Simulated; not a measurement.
# k-point convergence of GW for InTe (GaSe-type monolayer)

Wanted: mesh convergence of the gap correction in InTe (GaSe-type monolayer).

Method: G0W0 on PBE, plane waves, PAW; PAW set soft_1.

Most raw output is cut from this account.

### 1. The structure

The cell holds 4 atoms: 2 In and 2 Te. Its edges and angles: a = 4.388 Å, b = 4.388 Å, c = 34.400 Å, α = 90.0°, β = 90.0°, γ = 120.0°. Vacuum lies along c.

The structure was relaxed with PBE. The runs that relaxed it are not among those shown. Spin-orbit coupling is left out unless a step names it. The Coulomb interaction is cut off across the vacuum.

### 2. The 3×3×1 mesh

Now the one-shot GW correction: screening in the RPA, then the self-energy of the levels asked for. This step takes PAW set soft_1 files.

input.yaml

```yaml
crystal:
  lattice:
    - [4.387624837, 0.0, 0.0]
    - [-2.1938124185, 3.7997945711, 0.0]
    - [0.0, 0.0, 34.4]
  atoms:
    - { symbol: In, position: [0.3333333333, 0.6666666667, 0.541019175] }
    - { symbol: In, position: [0.3333333333, 0.6666666667, 0.458980825] }
    - { symbol: Te, position: [0.6666666667, 0.3333333333, 0.5811509053] }
    - { symbol: Te, position: [0.6666666667, 0.3333333333, 0.4188490947] }
  periodic: [true, true, false]
kpoints:
  mp_grid: { grid: [3, 3, 1] }
hamiltonian:
  xc: pbe
  pseudopotentials: { kind: paw, paw: { folder: soft_1 } }
scf:
  occupations: { method: fixed }
gw:
  n_empty_bands: 698
  ecut_chi: 66.0
  qp_bands: [v2, c2]
  qp_kpoints: band_edges
  screening: { model: contour_deformation }
```

Started as:

```bash
$ dft run input.yaml --threads 3 --pin off --max-ram 92160MiB --backend cuda --events-out ev --progress --plain --runs-dir out --devices 1 --max-vram 13GiB
```

Run time: 23 s. Hardware: 1 × NVIDIA H100 80GB HBM3 (shared by 6 runs) with 3 threads of AMD EPYC 7R13 (Zen 3), shared host; peak memory 1.9 GiB; 24 s of CPU time.

This step gave:

* bands summed: 727
* plane waves in the screening matrix: 651
* q-points in the mesh: 9
* G0W0 gap on the mesh: 1.869 eV
* k of the valence top: 0, 0, 0
* k of the conduction bottom: 0, 0, 0
* starting gap on the mesh: 1.378 eV
* Z at the valence top: 0.7200
* Z at the conduction bottom: 0.7342
* least direct G0W0 gap on the computed points: 1.869 eV

The gap on the mesh goes from 1.38 eV to 1.87 eV, a correction of +0.49 eV. Between the two edge states, bare exchange in place of the xc potential would open the gap by 4.63 eV, and correlation takes back 4.14 eV.

### 3. The 6×6×1 mesh

A second mesh at equal bands and cutoff isolates the sampling error.

input.yaml, as its differences from that of step 2:

```diff
@@ -12,3 +12,3 @@
 kpoints:
-  mp_grid: { grid: [3, 3, 1] }
+  mp_grid: { grid: [6, 6, 1] }
 hamiltonian:
```

The job ended after 50 s (1 × NVIDIA H100 80GB HBM3 (shared by 6 runs) with 3 threads; peak memory 2.8 GiB; 82 s of CPU time).

Numbers from this step:

| Item | Value |
| --- | --- |
| bands summed | 727 |
| plane waves in the screening matrix | 651 |
| q-points in the mesh | 36 |
| G0W0 gap on the mesh | 2.381 eV |
| k of the valence top | 0, 0.1667, 0 |
| k of the conduction bottom | 0, 0, 0 |
| starting gap on the mesh | 1.356 eV |
| Z at the valence top | 0.7351 |
| Z at the conduction bottom | 0.7592 |
| least direct G0W0 gap on the computed points | 2.403 eV |

Against the run with 3×3×1 mesh, 698 empty bands, screening to 66 eV, PAW set soft_1 files, the gap moves by +0.51 eV, while the start moved by −0.02 eV. A band edge is found at another k point on this mesh.

### 4. The 9×9×1 mesh

input.yaml, as its differences from that of step 3:

```diff
@@ -12,3 +12,3 @@
 kpoints:
-  mp_grid: { grid: [6, 6, 1] }
+  mp_grid: { grid: [9, 9, 1] }
 hamiltonian:
```

Run time: 2.9 min. Hardware: 1 × NVIDIA H100 80GB HBM3 (shared by 6 runs) with 3 threads; peak memory 4 GiB; 4.8 min of CPU time.

Numbers from this step:

- bands summed: 727
- plane waves in the screening matrix: 651
- G0W0 gap on the mesh: 2.413 eV
- k of the valence top: 0, 0.1111, 0
- k of the conduction bottom: 0, 0, 0
- starting gap on the mesh: 1.327 eV
- least direct G0W0 gap on the computed points: 2.467 eV

Against the run with 6×6×1 mesh, 698 empty bands, screening to 66 eV, PAW set soft_1 files, the gap moves by +0.03 eV, while the start moved by −0.03 eV. A band edge is found at another k point on this mesh.

### 5. The meshes together

Times are wall times on 1 × NVIDIA H100 80GB HBM3 (shared by 6 runs) with 3 threads of AMD EPYC 7R13 (Zen 3), shared host, good to a factor of about two.

```tsv
mesh	points	irreducible	start (eV)	G0W0 (eV)	shift (eV)	mean of 1 + 4πα/V (set by the cell height)	time
3×3×1	9	3	1.378	1.869	+0.491	3.78	23 s
6×6×1	36	7	1.356	2.381	+1.024	2.60	50 s
9×9×1	81	12	1.327	2.413	+1.086	2.44	2.9 min
```

### 6. Outcome

```json
{
 "3×3×1": "1.869 eV (shift +0.491)",
 "6×6×1": "2.381 eV (shift +1.024)",
 "9×9×1": "2.413 eV (shift +1.086)",
 "settings": "PBE start, 698 empty bands, 66 eV"
}
```

What this shows: The shift is +0.49 eV on 3×3×1 and +1.09 eV on 9×9×1. On 9×9×1 the edges lie at (0.000, 0.111, 0.000) and Γ, on 6×6×1 at (0.000, 0.167, 0.000) and Γ, so these two shifts belong to different pairs of states. The mean of 1 + 4πα/V (set by the cell height) ranges from 2.44 to 3.78 and ends at 2.44; the coarsest mesh overstates it. The starting gap changes too, by 0.05 eV, since the meshes hold different points and converge the density differently. From 9 to 81 points the time grows 7.5-fold. Bands and cutoff are modest here, so the values stand off the basis limit. The many-body steps are scalar-relativistic: spin-orbit coupling is not in them.

[Paths, hosts, dates, memory and timing lines, banners, echoed tables and standing remarks are left out of the program output.]

[Logs are printed without paths, hosts, clocks, repeated set-up lines and the standing remarks that a program may print on its own settings, such as how far it seeks lower states.]

[Runs of the session that timed out or met a known fault of the program may be left out.]

[Cells called generated may have been cut or substituted from an entry of the Crystallography Open Database or the Materials Project.]

[Hosts, paths, dates, database ids (printed as entryN), source tags and the programs' standing remarks are cut or masked in the printed files.]
